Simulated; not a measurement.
# linear Cr chain, moments started antiparallel under tension and compression, part 2 of 3

Wanted: energy, moment and open channels of the linear Cr chain, moments started antiparallel from 12 % compression to 30 % stretch.

DFT PBE, plane waves, PAW; relaxation of a chain's period (the session's first sound run).

So far, absolute moment (μB): step 2 (the relaxed wire) 8.93.

**3. The chain at a fixed length, period over the relaxed period 0.88, k-mesh 1×1×19**

This step: DFT PBE, plane waves, PAW; channels and complex bands of a perfect chain.

The period is set to 0.88 times the relaxed one: shorter bonds widen the bands.

The cell differs from the one that the last finished run ended in (c 4.791 → 4.216 Å).

The input, input.yaml:

```yaml
crystal:
  lattice:
    - [7.5, 0.0, 0.0]
    - [0.0, 7.5, 0.0]
    - [0.0, 0.0, 4.216304336]
  atoms:
    - { symbol: Cr, position: [0.5, 0.5, 0.0], spin: 3.6 }
    - { symbol: Cr, position: [0.5, 0.5, 0.5], spin: -3.6 }
magnetization:
  spin_polarized: true
kpoints:
  mp_grid: { grid: [1, 1, 19] }
scf:
  occupations: { method: fermi_dirac, width: 0.05 }
hamiltonian:
  xc: pbe
output:
  transmission:
    e_range: [-2, 2]
    de: 0.035
    kmesh: [1, 1]
    reduced_basis: true
    leads: [[0, 0]]
  stress: true
```

Started as:

```
$ dft run input.yaml --threads 4 --pin off --max-ram 8192MiB --backend cpu --events-out ev --progress --plain --runs-dir out
```

Numbers of over 12 decimals in the logs are rounded to 6 here.

What it wrote:

```text
[...]
Crystal: 2 atoms, lattice volume = 237.167 Å³
Basis set: ecut = 420 eV, 4623 PW (Γ)
Bands: 22, of which v1, the nominal top of the filled ones, is band 14 counted from 1 (13 counted from 0)
Symmetry: 16 space group operations
[...]
k-points: 10 of 19
[...]
Starting moments: Σ|m| = 7.2 μB on 2 of 2 sites
[...]
SCF iter   9: F=-6749.004337 eV  HF=-6749.004337 eV  |F-HF|=1.49e-8  |Δ(HF+E_count)|=   1.24e-6  Δρ=5.47e-7 (↑5.47e-7 ↓5.47e-7)  dr2=1.55e-9  dr2_m=3.21e-10  M=0.000 μB ∫|m|=7.625 μB  ethr=3.57e-10  ⟨swp⟩=7.4  Hψ=939  notcnv=0
SCF 1 converged in 9 iterations: F = -6749.004337 eV  dr2 = 1.55e-9
[...]
transmission: 12 of 72 steps passed
transmission: 18 of 72 steps passed
[...]
transmission: 72 of 72 steps passed
Second SCF, for the conductance: iteration 1, dr2 2.193e-8 eV
Second SCF, for the conductance: iteration 2, dr2 5.822e-9 eV
transmission: 12 of 72 steps passed
transmission: 18 of 72 steps passed
[...]
transmission: 72 of 72 steps passed
SCF converged after 9 iterations
Magnetization: 0.0000 μB (14.0000 up, 14.0000 down)
Absolute magnetization: 7.6245 μB (∫|ρ↑−ρ↓|, with the PAW one-centre terms)
[...]
Per-site moments (μB) at R_I (Å): [(2.904277, 0.8696127693), (-2.904277, 0.8696127693)]
Free energy (F): -6749.004337 eV
[...]
Internal energy: -6749.004330 eV  (E = F + TS)
E sigma→0 (E₀):  -6749.004334 eV
Entropy (-TS):   -0.000007 eV (-0.004 meV/atom)
Fermi energy:    -1.452981 eV
[...]
--- Stress (GPa, compression-positive) ---
       -0.250904       0.000000       0.000000
        0.000000      -0.250904       0.000000
        0.000000       0.000000       3.956214
  P = ⅓ Tr σ = 1.1515 GPa (11.515 kbar)
--- Band table (eV; the first three rows and the last of 20) ---
  k-point 0 ↑: bands = [... 10 lower, -3.7011, -3.2561, -2.4050, -2.3963, 0.0944, 0.0944, 1.1066, 1.1743, ... 4 higher]
  k-point 1 ↑: bands = [... 10 lower, -3.6834, -3.2398, -2.4009, -2.3925, 0.0844, 0.0844, 1.1030, 1.1694, ... 4 higher]
  k-point 2 ↑: bands = [... 10 lower, -3.6309, -3.1914, -2.3892, -2.3813, 0.0514, 0.0514, 1.0923, 1.1550, ... 4 higher]
  k-point 9 ↓: bands = [... 10 lower, -2.4463, -2.2481, -2.2466, -1.9775, -0.9182, -0.8083, -0.8083, 0.3332, ... 4 higher]
--- Transmission ---
  basis      : 497 plane waves across, 6 finite elements along
  points     : 1, standing for a mesh of 1 x 1
  filling    : by a second SCF (2 iterations) under fermi_dirac of width 0.025852 eV on a mesh of 1 x 1 x 57, whose Fermi level is -1.447707 eV
  energies   : 115 from -2.000000 to 1.990000 eV about the Fermi level, 0.035000 eV apart; the leads are filled to 0.000000 eV, and channels, transmission and decay are at -0.005000 eV
  crystal 0  : Cr2, at the sites [0, 0], period 4.2163 Å: whole cells are its period
    offset         : up to 0.0000 Å between an atom of the period and one for which it stands
    filled         : 0.3 meV over the level at which it is neutral
    channels       : 0.000000e0 up, 0.000000e0 down
    conductance    : 7.1823e6 S/m² at 300 K; may be off by some 0.4 % by where its bands' edges are placed, 0.0 % from the distance to neutral
    slowest decay  : 0.0631 /Å at (0.0000, 0.0000)
```

Wall time 88 s (4 threads of Arm Neoverse V2, shared host); peak memory 0.7 GiB; 5.2 min of CPU time.

This step gave:

```yaml
absolute_moment: 7.625 μB
channels_at_the_energy_nearest_the_fermi_level_spin_up: 0
channels_at_the_energy_nearest_the_fermi_level_spin_down: 0
conductance_of_the_lead_as_this_run_defines_it: 5.21e-8 G₀
slowest_decay_in_the_lead_at_the_energy_nearest_the_fermi_level: 0.0631 Å⁻¹
```

Table of open channels of the lead by energy, zero at the Fermi level:

| energy (eV) | spin up | spin down |
| --- | --- | --- |
| -2.00 | 3 | 3 |
| -1.90 | 3 | 3 |
| -1.79 | 4 | 4 |
| -1.69 | 4 | 4 |
| -1.58 | 4 | 4 |
| -1.48 | 4 | 4 |
| -1.37 | 4 | 4 |
| -1.23 | 2 | 2 |
| -1.12 | 2 | 2 |
| -1.02 | 2 | 2 |
| -0.92 | 3 | 3 |
| -0.81 | 3 | 3 |
| -0.70 | 1 | 1 |
| -0.60 | 1 | 1 |
| -0.49 | 1 | 1 |
| -0.39 | 0 | 0 |
| -0.28 | 0 | 0 |
| -0.18 | 0 | 0 |
| -0.07 | 0 | 0 |
| -0.01 | 0 | 0 |
| 0.07 | 0 | 0 |
| 0.17 | 0 | 0 |
| 0.28 | 0 | 0 |
| 0.38 | 0 | 0 |
| 0.48 | 1 | 1 |
| 0.59 | 1 | 1 |
| 0.69 | 3 | 3 |
| 0.80 | 3 | 3 |
| 0.91 | 3 | 3 |
| 1.01 | 3 | 3 |
| 1.11 | 3 | 3 |
| 1.22 | 3 | 3 |
| 1.36 | 3 | 3 |
| 1.47 | 3 | 3 |
| 1.57 | 1 | 1 |
| 1.68 | 1 | 1 |
| 1.78 | 2 | 2 |
| 1.89 | 2 | 2 |
| 1.99 | 2 | 2 |

Site moment by atom:

| atom | site moment (μB) |
| --- | --- |
| Cr1 | 2.90 |
| Cr2 | -2.90 |

At the computed energy nearest the Fermi level there are 0 spin-up and 0 spin-down channels, and the thermal average gives 5.2e-8 G₀.

**4. The chain at a fixed length, period over the relaxed period 0.92, k-mesh 1×1×19**

The period is set to 0.92 times the relaxed one: shorter bonds widen the bands.

The cell differs from the one that the last finished run ended in (c 4.216 → 4.408 Å).

input.yaml, as its differences from that of step 3:

```diff
@@ -4,3 +4,3 @@
     - [0.0, 7.5, 0.0]
-    - [0.0, 0.0, 4.216304336]
+    - [0.0, 0.0, 4.4079545331]
   atoms:
```

What it wrote:

```text
[...]
Crystal: 2 atoms, lattice volume = 247.947 Å³
Basis set: ecut = 420 eV, 4879 PW (Γ)
Bands: 22, of which v1, the nominal top of the filled ones, is band 14 counted from 1 (13 counted from 0)
Symmetry: 16 space group operations
[...]
k-points: 10 of 19
[...]
Starting moments: Σ|m| = 7.2 μB on 2 of 2 sites
[...]
--- Transmission ---
  basis      : 497 plane waves across, 6 finite elements along
  points     : 1, standing for a mesh of 1 x 1
[...]
crystal 0  : Cr2, at the sites [0, 0], period 4.4080 Å: whole cells are its period
[...]
filled         : 0.3 meV over the level at which it is neutral
    channels       : 0.000000e0 up, 0.000000e0 down
[...]
slowest decay  : 0.0709 /Å at (0.0000, 0.0000)
[key lines of the parts left out:]
SCF converged after 10 iterations
Magnetization: 0.0000 μB (14.0000 up, 14.0000 down)
Free energy (F): -6749.202790 eV
Fermi energy:    -1.671727 eV
P = ⅓ Tr σ = 0.5315 GPa (5.315 kbar)
```

It took 85 s on 4 threads; peak memory 0.69 GiB; 5 min of CPU time.

At the computed energy nearest the Fermi level there are 0 spin-up and 0 spin-down channels, and the thermal average gives 2.8e-8 G₀.

For the conductance of the lead as this run defines it, step 3 gave 5.2e-8 G₀; this run, with period over the relaxed period 0.92, gives 2.8e-8 G₀ (-45 %).

**5. The chain at a fixed length, period over the relaxed period 0.96, k-mesh 1×1×18**

The period is set to 0.96 times the relaxed one: shorter bonds widen the bands.

The cell differs from the one that the last finished run ended in (c 4.408 → 4.600 Å).

input.yaml, as its differences from that of step 4:

```diff
@@ -4,3 +4,3 @@
     - [0.0, 7.5, 0.0]
-    - [0.0, 0.0, 4.4079545331]
+    - [0.0, 0.0, 4.5996047302]
   atoms:
@@ -11,3 +11,3 @@
 kpoints:
-  mp_grid: { grid: [1, 1, 19] }
+  mp_grid: { grid: [1, 1, 18] }
 scf:
```

What it wrote:

```text
[...]
Crystal: 2 atoms, lattice volume = 258.728 Å³
Basis set: ecut = 420 eV, 5111 PW (Γ)
Bands: 22, of which v1, the nominal top of the filled ones, is band 14 counted from 1 (13 counted from 0)
Symmetry: 16 space group operations
[...]
k-points: 10 of 18
[...]
Starting moments: Σ|m| = 7.2 μB on 2 of 2 sites
[...]
--- Transmission ---
  basis      : 497 plane waves across, 6 finite elements along
  points     : 1, standing for a mesh of 1 x 1
[...]
crystal 0  : Cr2, at the sites [0, 0], period 4.5996 Å: whole cells are its period
[...]
filled         : 0.2 meV over the level at which it is neutral
    channels       : 0.000000e0 up, 0.000000e0 down
[...]
slowest decay  : 0.0732 /Å at (0.0000, 0.0000)
[key lines of the parts left out:]
SCF converged after 9 iterations
Magnetization: 0.0000 μB (14.0000 up, 14.0000 down)
Free energy (F): -6749.298254 eV
Fermi energy:    -1.798276 eV
P = ⅓ Tr σ = 0.1275 GPa (1.275 kbar)
```

Run time: 75 s. Hardware: 4 threads; peak memory 0.68 GiB; 4.4 min of CPU time.

At the computed energy nearest the Fermi level there are 0 spin-up and 0 spin-down channels, and the thermal average gives 1.9e-6 G₀.

Between step 3 and this run (period over the relaxed period 0.96 and k-mesh 1×1×18) the value for the conductance of the lead as this run defines it moves from 5.2e-8 G₀ to 1.9e-6 G₀.

**6. The chain at a fixed length, period over the relaxed period 1, k-mesh 1×1×17**

The period is set to 1.0 times the relaxed one, as the point of reference.

input.yaml, as its differences from that of step 5:

```diff
@@ -4,3 +4,3 @@
     - [0.0, 7.5, 0.0]
-    - [0.0, 0.0, 4.5996047302]
+    - [0.0, 0.0, 4.7912549273]
   atoms:
@@ -11,3 +11,3 @@
 kpoints:
-  mp_grid: { grid: [1, 1, 18] }
+  mp_grid: { grid: [1, 1, 17] }
 scf:
```

What it wrote:

```text
[...]
Crystal: 2 atoms, lattice volume = 269.508 Å³
Basis set: ecut = 420 eV, 5265 PW (Γ)
Bands: 22, of which v1, the nominal top of the filled ones, is band 14 counted from 1 (13 counted from 0)
Symmetry: 16 space group operations
[...]
k-points: 9 of 17
[...]
Starting moments: Σ|m| = 7.2 μB on 2 of 2 sites
[...]
--- Transmission ---
  basis      : 497 plane waves across, 6 finite elements along
  points     : 1, standing for a mesh of 1 x 1
[...]
crystal 0  : Cr2, at the sites [0, 0], period 4.7913 Å: whole cells are its period
[...]
filled         : 0.2 meV over the level at which it is neutral
    channels       : 0.000000e0 up, 0.000000e0 down
[...]
slowest decay  : 0.0718 /Å at (0.0000, 0.0000)
[key lines of the parts left out:]
SCF converged after 10 iterations
Magnetization: 0.0000 μB (14.0000 up, 14.0000 down)
Free energy (F): -6749.325826 eV
Fermi energy:    -1.872173 eV
P = ⅓ Tr σ = -0.1415 GPa (-1.415 kbar)
```

The job ended after 70 s (4 threads; peak memory 0.7 GiB; 4.1 min of CPU time).

At the computed energy nearest the Fermi level there are 0 spin-up and 0 spin-down channels, and the thermal average gives 4.8e-5 G₀.

Between step 3 and this run (period over the relaxed period 1 and k-mesh 1×1×17) the value for the conductance of the lead as this run defines it moves from 5.2e-8 G₀ to 4.8e-5 G₀.

**7. At a set period, period over the relaxed period 1.04, k-mesh 1×1×17**

The period is set to 1.04 times the relaxed one: longer bonds narrow the bands.

The cell differs from the one that the last finished run ended in (c 4.791 → 4.983 Å).

input.yaml, as its differences from that of step 6:

```diff
@@ -4,3 +4,3 @@
     - [0.0, 7.5, 0.0]
-    - [0.0, 0.0, 4.7912549273]
+    - [0.0, 0.0, 4.9829051244]
   atoms:
```

What it wrote:

```text
[...]
Crystal: 2 atoms, lattice volume = 280.288 Å³
Basis set: ecut = 420 eV, 5505 PW (Γ)
Bands: 22, of which v1, the nominal top of the filled ones, is band 14 counted from 1 (13 counted from 0)
Symmetry: 16 space group operations
[...]
k-points: 9 of 17
[...]
Starting moments: Σ|m| = 7.2 μB on 2 of 2 sites
[...]
--- Transmission ---
  basis      : 497 plane waves across, 7 finite elements along
  points     : 1, standing for a mesh of 1 x 1
[...]
crystal 0  : Cr2, at the sites [0, 0], period 4.9829 Å: whole cells are its period
[...]
filled         : 0.2 meV over the level at which it is neutral
    channels       : 0.000000e0 up, 0.000000e0 down
[...]
slowest decay  : 0.0689 /Å at (0.0000, 0.0000)
[key lines of the parts left out:]
SCF converged after 10 iterations
Magnetization: 0.0000 μB (14.0000 up, 14.0000 down)
Free energy (F): -6749.307277 eV
Fermi energy:    -1.942213 eV
P = ⅓ Tr σ = -0.3250 GPa (-3.250 kbar)
```

The job ended after 80 s (4 threads; peak memory 0.7 GiB).

At the computed energy nearest the Fermi level there are 0 spin-up and 0 spin-down channels, and the thermal average gives 5.1e-4 G₀. The change of length costs 0.019 eV a cell and leaves an absolute moment of 9.24 μB a cell.

For the conductance of the lead as this run defines it, step 6 gave 4.8e-5 G₀; this run, with period over the relaxed period 1.04, gives 5.1e-4 G₀.

**8. At a set period, period over the relaxed period 1.08, k-mesh 1×1×16**

The period is set to 1.08 times the relaxed one: longer bonds narrow the bands.

The cell differs from the one that the last finished run ended in (c 4.983 → 5.175 Å).

input.yaml, as its differences from that of step 7:

```diff
@@ -4,3 +4,3 @@
     - [0.0, 7.5, 0.0]
-    - [0.0, 0.0, 4.9829051244]
+    - [0.0, 0.0, 5.1745553215]
   atoms:
@@ -11,3 +11,3 @@
 kpoints:
-  mp_grid: { grid: [1, 1, 17] }
+  mp_grid: { grid: [1, 1, 16] }
 scf:
```

What it wrote:

```text
[...]
Crystal: 2 atoms, lattice volume = 291.069 Å³
Basis set: ecut = 420 eV, 5729 PW (Γ)
Bands: 22, of which v1, the nominal top of the filled ones, is band 14 counted from 1 (13 counted from 0)
Symmetry: 16 space group operations
[...]
k-points: 9 of 16
[...]
Starting moments: Σ|m| = 7.2 μB on 2 of 2 sites
[...]
--- Transmission ---
  basis      : 497 plane waves across, 7 finite elements along
  points     : 1, standing for a mesh of 1 x 1
[...]
crystal 0  : Cr2, at the sites [0, 0], period 5.1746 Å: whole cells are its period
[...]
filled         : 0.2 meV over the level at which it is neutral
    channels       : 0.000000e0 up, 0.000000e0 down
[...]
slowest decay  : 0.0658 /Å at (0.0000, 0.0000)
[key lines of the parts left out:]
SCF converged after 10 iterations
Magnetization: 0.0000 μB (14.0000 up, 14.0000 down)
Free energy (F): -6749.256934 eV
Fermi energy:    -2.003876 eV
P = ⅓ Tr σ = -0.4521 GPa (-4.521 kbar)
```

Wall time 86 s (4 threads); peak memory 0.72 GiB.

At the computed energy nearest the Fermi level there are 0 spin-up and 0 spin-down channels, and the thermal average gives 0.00262 G₀. The change of length costs 0.071 eV a cell and leaves an absolute moment of 9.49 μB a cell.

For the conductance of the lead as this run defines it, step 3 gave 5.2e-8 G₀; this run, with period over the relaxed period 1.08 and k-mesh 1×1×16, gives 0.00262 G₀.

**9. At a set period, period over the relaxed period 1.13, k-mesh 1×1×15**

The period is set to 1.13 times the relaxed one: longer bonds narrow the bands.

The cell differs from the one that the last finished run ended in (c 5.175 → 5.414 Å).

input.yaml, as its differences from that of step 8:

```diff
@@ -4,3 +4,3 @@
     - [0.0, 7.5, 0.0]
-    - [0.0, 0.0, 5.1745553215]
+    - [0.0, 0.0, 5.4141180679]
   atoms:
@@ -11,3 +11,3 @@
 kpoints:
-  mp_grid: { grid: [1, 1, 16] }
+  mp_grid: { grid: [1, 1, 15] }
 scf:
```

What it wrote:

```text
[...]
Crystal: 2 atoms, lattice volume = 304.544 Å³
Basis set: ecut = 420 eV, 5979 PW (Γ)
Bands: 22, of which v1, the nominal top of the filled ones, is band 14 counted from 1 (13 counted from 0)
Symmetry: 16 space group operations
[...]
k-points: 8 of 15
[...]
Starting moments: Σ|m| = 7.2 μB on 2 of 2 sites
[...]
--- Transmission ---
  basis      : 497 plane waves across, 7 finite elements along
  points     : 1, standing for a mesh of 1 x 1
[...]
crystal 0  : Cr2, at the sites [0, 0], period 5.4141 Å: whole cells are its period
[...]
filled         : 0.2 meV over the level at which it is neutral
    channels       : 0.000000e0 up, 0.000000e0 down
[...]
slowest decay  : 0.0632 /Å at (0.0000, 0.0000)
[key lines of the parts left out:]
SCF converged after 10 iterations
Magnetization: 0.0000 μB (14.0000 up, 14.0000 down)
Free energy (F): -6749.163195 eV
Fermi energy:    -2.051582 eV
P = ⅓ Tr σ = -0.5582 GPa (-5.582 kbar)
```

It took 77 s on 4 threads; peak memory 0.73 GiB; 4.5 min of CPU time.

The open channels of the lead by energy, zero at the Fermi level:

| energy (eV) | spin up | spin down |
| --- | --- | --- |
| -2.00 | 1 | 1 |
| -1.90 | 1 | 1 |
| -1.79 | 1 | 1 |
| -1.69 | 1 | 1 |
| -1.58 | 1 | 1 |
| -1.48 | 1 | 1 |
| -1.37 | 1 | 1 |
| -1.23 | 1 | 1 |
| -1.12 | 1 | 1 |
| -1.02 | 0 | 0 |
| -0.92 | 0 | 0 |
| -0.81 | 0 | 0 |
| -0.70 | 0 | 0 |
| -0.60 | 0 | 0 |
| -0.49 | 2 | 2 |
| -0.39 | 1 | 1 |
| -0.28 | 0 | 0 |
| -0.18 | 0 | 0 |
| -0.07 | 0 | 0 |
| -0.01 | 0 | 0 |
| 0.07 | 0 | 0 |
| 0.17 | 1 | 1 |
| 0.28 | 1 | 1 |
| 0.38 | 1 | 1 |
| 0.48 | 1 | 1 |
| 0.59 | 1 | 1 |
| 0.69 | 1 | 1 |
| 0.80 | 1 | 1 |
| 0.91 | 1 | 1 |
| 1.01 | 1 | 1 |
| 1.11 | 1 | 1 |
| 1.22 | 1 | 1 |
| 1.36 | 1 | 1 |
| 1.47 | 1 | 1 |
| 1.57 | 1 | 1 |
| 1.68 | 1 | 1 |
| 1.78 | 1 | 1 |
| 1.89 | 1 | 1 |
| 1.99 | 1 | 1 |

At the computed energy nearest the Fermi level there are 0 spin-up and 0 spin-down channels, and the thermal average gives 0.00890 G₀. The change of length costs 0.167 eV a cell and leaves an absolute moment of 9.76 μB a cell.

Between step 3 and this run (period over the relaxed period 1.13 and k-mesh 1×1×15) the value for the conductance of the lead as this run defines it moves from 5.2e-8 G₀ to 0.00890 G₀.

**10. At a set period, period over the relaxed period 1.2, k-mesh 1×1×14**

The period is set to 1.2 times the relaxed one: longer bonds narrow the bands.

The cell differs from the one that the last finished run ended in (c 5.414 → 5.750 Å).

input.yaml, as its differences from that of step 9:

```diff
@@ -4,3 +4,3 @@
     - [0.0, 7.5, 0.0]
-    - [0.0, 0.0, 5.4141180679]
+    - [0.0, 0.0, 5.7495059128]
   atoms:
@@ -11,3 +11,3 @@
 kpoints:
-  mp_grid: { grid: [1, 1, 15] }
+  mp_grid: { grid: [1, 1, 14] }
 scf:
```

What it wrote:

```text
[...]
Crystal: 2 atoms, lattice volume = 323.410 Å³
Basis set: ecut = 420 eV, 6299 PW (Γ)
Bands: 22, of which v1, the nominal top of the filled ones, is band 14 counted from 1 (13 counted from 0)
Symmetry: 16 space group operations
[...]
k-points: 8 of 14
[...]
Starting moments: Σ|m| = 7.2 μB on 2 of 2 sites
[...]
--- Transmission ---
  basis      : 497 plane waves across, 8 finite elements along
  points     : 1, standing for a mesh of 1 x 1
[...]
crystal 0  : Cr2, at the sites [0, 0], period 5.7495 Å: whole cells are its period
[...]
filled         : 0.2 meV over the level at which it is neutral
    channels       : 0.000000e0 up, 0.000000e0 down
[...]
slowest decay  : 0.0639 /Å at (0.0000, 0.0000)
[key lines of the parts left out:]
SCF converged after 11 iterations
Magnetization: 0.0000 μB (14.0000 up, 14.0000 down)
Free energy (F): -6748.996871 eV
Fermi energy:    -2.108865 eV
P = ⅓ Tr σ = -0.6413 GPa (-6.413 kbar)
```

Wall time 78 s (4 threads); peak memory 0.71 GiB.

At the computed energy nearest the Fermi level there are 0 spin-up and 0 spin-down channels, and the thermal average gives 0.0160 G₀. The change of length costs 0.335 eV a cell and leaves an absolute moment of 10.05 μB a cell.

Between step 3 and this run (period over the relaxed period 1.2 and k-mesh 1×1×14) the value for the conductance of the lead as this run defines it moves from 5.2e-8 G₀ to 0.0160 G₀.

(Part 2 of 3 ends here.)

[Logs are printed without paths, hosts, clocks, repeated set-up lines and the standing remarks that a program may print on its own settings, such as how far it seeks lower states.]

[Hosts, paths, dates, database ids (printed as entryN), source tags and the programs' standing remarks are cut or masked in the printed files.]
